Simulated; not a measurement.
# Re(0001) / 5.0 Å / 1 layer Zn(0001) / 5.0 Å / Re(0001): current against voltage, part 2 of 2

How does Re(0001) / 5.0 Å / 1 layer Zn(0001) / 5.0 Å / Re(0001) conduct as the bias rises, and where does the voltage fall?

unnamed code; plane-wave DFT, PBE, PAW files; density and current solved under bias between two reservoirs (Landauer), atoms on ideal sites; PAW set soft_1.

So far. Step 2 (With a voltage probe of 50 meV): The biased cycles converged, and the potential of a lead differs from one period to the next by at most 102 meV, more than the few hundredths of an eV wanted.

### 3. Coherent transport alone

The probe is taken away, which leaves coherent transport: elastic scattering and the film's resonances stay, the loss of phase and energy in the film goes, and states bound in the film are filled by rule, by the side they lie on.

Input file input.yaml:

```yaml
crystal:
  lattice:
    - [2.7608, 0.0, 0.0]
    - [-1.3804, 2.3909229348, 0.0]
    - [0.0, 0.0, 68.582]
  atoms:
    - { symbol: Re, position: [0.3333333333, 0.6666666667, 0.1020675979] }
    - { symbol: Re, position: [0.6666666667, 0.3333333333, 0.1345702954] }
    - { symbol: Re, position: [0.3333333333, 0.6666666667, 0.1670729929] }
    - { symbol: Re, position: [0.6666666667, 0.3333333333, 0.1995756904] }
    - { symbol: Re, position: [0.3333333333, 0.6666666667, 0.2320783879] }
    - { symbol: Re, position: [0.6666666667, 0.3333333333, 0.2645810854] }
    - { symbol: Re, position: [0.3333333333, 0.6666666667, 0.2970837829] }
    - { symbol: Re, position: [0.6666666667, 0.3333333333, 0.3295864804] }
    - { symbol: Re, position: [0.3333333333, 0.6666666667, 0.3620891779] }
    - { symbol: Re, position: [0.6666666667, 0.3333333333, 0.3945918754] }
    - { symbol: Re, position: [0.3333333333, 0.6666666667, 0.4270945729] }
    - { symbol: Zn, position: [0.6666666667, 0.3333333333, 0.5] }
    - { symbol: Re, position: [0.3333333333, 0.6666666667, 0.5729054271] }
    - { symbol: Re, position: [0.6666666667, 0.3333333333, 0.6054081246] }
    - { symbol: Re, position: [0.3333333333, 0.6666666667, 0.6379108221] }
    - { symbol: Re, position: [0.6666666667, 0.3333333333, 0.6704135196] }
    - { symbol: Re, position: [0.3333333333, 0.6666666667, 0.7029162171] }
    - { symbol: Re, position: [0.6666666667, 0.3333333333, 0.7354189146] }
    - { symbol: Re, position: [0.3333333333, 0.6666666667, 0.7679216121] }
    - { symbol: Re, position: [0.6666666667, 0.3333333333, 0.8004243096] }
    - { symbol: Re, position: [0.3333333333, 0.6666666667, 0.8329270071] }
    - { symbol: Re, position: [0.6666666667, 0.3333333333, 0.8654297046] }
    - { symbol: Re, position: [0.3333333333, 0.6666666667, 0.8979324021] }
kpoints:
  mp_grid: { grid: [8, 8, 1] }
hamiltonian:
  xc: pbe
  pseudopotentials: { kind: paw, paw: { folder: soft_1 } }
scf:
  occupations: { method: fermi_dirac, width: 0.1 }
  max_iter: 80
output:
  current_voltage:
    leads: [[4, 6], [16, 18]]
    bias: [0.5]
    kmesh: [16, 16]
    de: 0.036
    electrode_ends: [10, 12]
  write_potential: true
  write_density: true
  volumetric_format: npy
```

Launch:

```bash
dft run input.yaml --threads 4 --pin off --max-ram 15360MiB --backend cpu --events-out ev --progress --plain --runs-dir out
```

Numbers of over 12 decimals in the logs are rounded to 6 here.

Log:

```text
[...]
Crystal: 23 atoms, lattice volume = 452.700 Å³
Basis set: ecut = 420 eV, 8827 PW (Γ)
Bands: 206, of which v1, the nominal top of the filled ones, is band 171 counted from 1 (170 counted from 0)
Symmetry: 12 space group operations
[...]
k-points: 10 of 64 (time reversal used)
[...]
SCF iter   1: F=—  HF=-242447.788118 eV  |F-HF|=—  |Δ(HF+E_count)|=         —  Δρ=5.69e-2  dr2=4.06e2  ethr=3.10e-3  ⟨swp⟩=7.9  Hψ=8728  notcnv=0  defer=9
[...]
SCF iter  12: F=-242438.771519 eV  HF=-242438.771519 eV  |F-HF|=1.75e-8  |Δ(HF+E_count)|=   1.10e-8  Δρ=1.44e-6  dr2=2.61e-8  ethr=2.92e-11  ⟨swp⟩=11.4  Hψ=7361  notcnv=0
SCF 1 converged in 12 iterations: F = -242438.771519 eV  dr2 = 2.61e-8
[...]
bias +0 V, iteration  1: dr2 2.30e-1 eV, mean Fermi level 16.4616 eV
bias +0 V, iteration  2: dr2 1.69e-3 eV, mean Fermi level 16.4611 eV
bias +0 V, iteration  3: dr2 8.75e-4 eV, mean Fermi level 16.4619 eV
bias +0 V, iteration  4: dr2 2.97e-5 eV, mean Fermi level 16.4621 eV
bias +0 V, iteration  5: dr2 2.03e-6 eV, mean Fermi level 16.4623 eV
bias +0 V, iteration  6: dr2 2.64e-7 eV, mean Fermi level 16.4624 eV
bias +0 V, iteration  7: dr2 3.43e-8 eV, mean Fermi level 16.4624 eV
bias +0.5 V, iteration  1: dr2 6.71e2 eV, mean Fermi level 16.4713 eV
bias +0.5 V, iteration  2: dr2 1.80e2 eV, mean Fermi level 16.4585 eV
bias +0.5 V, iteration  3: dr2 8.99e-1 eV, mean Fermi level 16.4645 eV
bias +0.5 V, iteration  4: dr2 3.37e-2 eV, mean Fermi level 16.4616 eV
bias +0.5 V, iteration  5: dr2 1.56e-3 eV, mean Fermi level 16.4608 eV
bias +0.5 V, iteration  6: dr2 1.00e-4 eV, mean Fermi level 16.4605 eV
bias +0.5 V, iteration  7: dr2 2.66e-5 eV, mean Fermi level 16.4605 eV
bias +0.5 V, iteration  8: dr2 2.16e-6 eV, mean Fermi level 16.4605 eV
bias +0.5 V, iteration  9: dr2 1.85e-7 eV, mean Fermi level 16.4605 eV
bias +0.5 V, iteration 10: dr2 1.90e-8 eV, mean Fermi level 16.4605 eV
transmission: 144 of 1440 steps passed
transmission: 288 of 1440 steps passed
[...]
transmission: 1440 of 1440 steps passed
[...]
SCF converged after 12 iterations
Free energy (F): -242438.771519 eV
[...]
Internal energy: -242438.076363 eV  (E = F + TS)
E sigma→0 (E₀):  -242438.423941 eV
Entropy (-TS):   -0.695156 eV (-30.224 meV/atom)
Fermi energy:    16.454959 eV
[...]
--- Band table (eV; the first three rows and the last of 10) ---
  k-point 0: bands = [... 167 lower, 15.3826, 15.3826, 15.4759, 15.5264, 15.5264, 15.5264, 15.5264, 15.6619, ... 31 higher]
  k-point 1: bands = [... 167 lower, 15.5188, 15.5188, 15.5288, 15.6279, 15.6674, 15.6762, 15.6762, 15.7379, ... 31 higher]
  k-point 2: bands = [... 167 lower, 15.8071, 16.0600, 16.0600, 16.3379, 16.3379, 16.6343, 16.6343, 16.6923, ... 31 higher]
  k-point 9: bands = [... 167 lower, 16.4036, 16.4037, 16.6070, 16.6070, 16.9861, 16.9864, 17.3655, 17.5790, ... 31 higher]
--- Current–voltage curve ---
[...]
electrodes : end at 29.29 and 39.29 Å
  density    : 309 bands, filled at a thermal energy of 1.000e-1 eV; current at 300 K
[...]
At 0 V the conductance is 2.7099e-6 S, 4.1054e13 S/m².
```

The job ended after 6.8 min (4 threads of Arm Neoverse V1, shared host; peak memory 3.4 GiB; 22 min of CPU time).

This step gave:

* conductance at 0 V: 4.11e13 S/m²
* conductance at 0 V per cell: 0.03498 G₀
* current at 0.5 V: 9.21e-7 A
* voltage drop at 0.5 V: 0.4807 V
* I/V at the lowest positive bias, per cell: 0.02378 G₀

Cell area 6.601 Å². The current through one cell, I by bias:

```csv
bias (V),"current through one cell, I (μA)"
0.000,0
0.500,0.921
```

Curves for up to five of the biases; the window between the two Fermi levels is ±V/2. The transmission per spin, zone mean by energy, zero at the mean Fermi level; read off at these points:

```csv
energy (eV),0 V,0.5 V
-0.540,-,0.0332
-0.504,-,0.0309
-0.468,-,0.0316
-0.432,-,0.0329
-0.396,-,0.0308
-0.360,-,0.0113
-0.324,-,0.0205
-0.288,0.0396,0.00827
-0.252,0.0308,0.00686
-0.216,0.0296,0.0214
-0.180,0.0343,0.0139
-0.144,0.0570,0.00966
-0.108,0.0417,0.00903
-0.072,0.0560,0.00791
-0.036,0.0120,0.00839
0.000,0.0323,0.0106
0.036,0.0439,0.0343
0.072,0.0409,0.0352
0.108,0.0427,0.0349
0.144,0.0499,0.0370
0.180,0.0635,0.0249
0.216,0.0611,0.0264
0.252,0.0961,0.0518
0.288,0.0994,0.0728
0.324,-,0.0684
0.360,-,0.0630
0.396,-,0.0629
0.432,-,0.0645
0.468,-,0.0770
0.504,-,0.0945
0.540,-,0.101
```

The open channels of the leads at 0 V, zone mean by energy, zero at the Fermi level:

```
energy (eV)  channels left  channels right
     -0.288           1.40            1.40
     -0.252           1.38            1.38
     -0.216           1.47            1.47
     -0.180           1.42            1.42
     -0.144           1.45            1.45
     -0.108           1.33            1.33
     -0.072           1.26            1.26
     -0.036           1.26            1.26
      0.000           1.23            1.23
      0.036           1.28            1.28
      0.072           1.30            1.30
      0.108           1.21            1.21
      0.144           1.21            1.21
      0.180           1.21            1.21
      0.216           1.27            1.27
      0.252           1.29            1.29
      0.288           1.29            1.29
```

Table of Hartree potential energy less that at 0 V, planar mean, 0.5 V by z:

z (Å), Hartree potential energy less that at 0 V, planar mean, 0.5 V (eV) and a bar from the least value:
```
        2      0.094 #####################
        4      0.190 ##########################
        6      0.249 ##############################
        8      0.248 ##############################
       10      0.248 ##############################
       12      0.247 ##############################
       14      0.247 ##############################
       16      0.245 ##############################
       18      0.243 ##############################
       20      0.242 ##############################
       22      0.235 #############################
       24      0.236 #############################
       26      0.232 #############################
       28      0.236 #############################
       30      0.228 #############################
       32      0.134 #######################
       34      0.048 ##################
       36     -0.059 ############
       38     -0.210 ###
       40     -0.239 #
       42     -0.237 #
       44     -0.245 
       46     -0.240 #
       48     -0.248 
       50     -0.246 
       52     -0.247 
       54     -0.250 
       56     -0.251 
       58     -0.252 
       60     -0.252 
       62     -0.252 
       64     -0.221 ##
       66     -0.130 #######
       68     -0.032 #############
```

The conductance at 0 V is 4.1e13 S/m², 1.7 % over the 4.0e13 S/m² of the last finished run.

### 4. Outcome

```yaml
conductance_at_0_v_with_the_probe: 4.0e13 S/m²
current_density_at_0p5_v_with_the_probe: 1.53e13 A/m²
voltage_drop_at_0p5_v_with_the_probe: 0.480 V
```

**Reading.** With the voltage probe the junction passes 1.5e13 A/m² at 0.5 V and has a conductance of 4.0e13 S/m² at 0 V. With 0.034 G0 per surface cell the junction is in the tunnelling regime. 95.9 % of the bias falls between the cuts in the two leads at 0.5 V, the rest at the reservoirs. The conductance at 0 V is 1.3 times I/V at 0.5 V: with the probe the transmission lists the coherent part alone, so this isn't traced here. The leads' potential fails to repeat by up to 102 meV, more than the few hundredths of an eV wanted. On every other k-point the current with the probe differs by up to 11 % (at 0.5 V), so the mesh isn't converged. On every other k-point the current without the probe differs by up to 8.4 % (at 0.5 V), a sign, though no proof, that the mesh serves. With the voltage probe the current at 0.5 V is 1.09 times that of coherent transport alone, a difference no larger than the currents' own change on the half mesh. Spin-orbit coupling is left out, which matters for Re. Zn(0001) is stretched by 3.6 % in plane to fit Re(0001).

[Logs are printed without paths, hosts, clocks, repeated set-up lines and the standing remarks that a program may print on its own settings, such as how far it seeks lower states.]

[Hosts, paths, dates, database ids (printed as entryN), source tags and the programs' standing remarks are cut or masked in the printed files.]
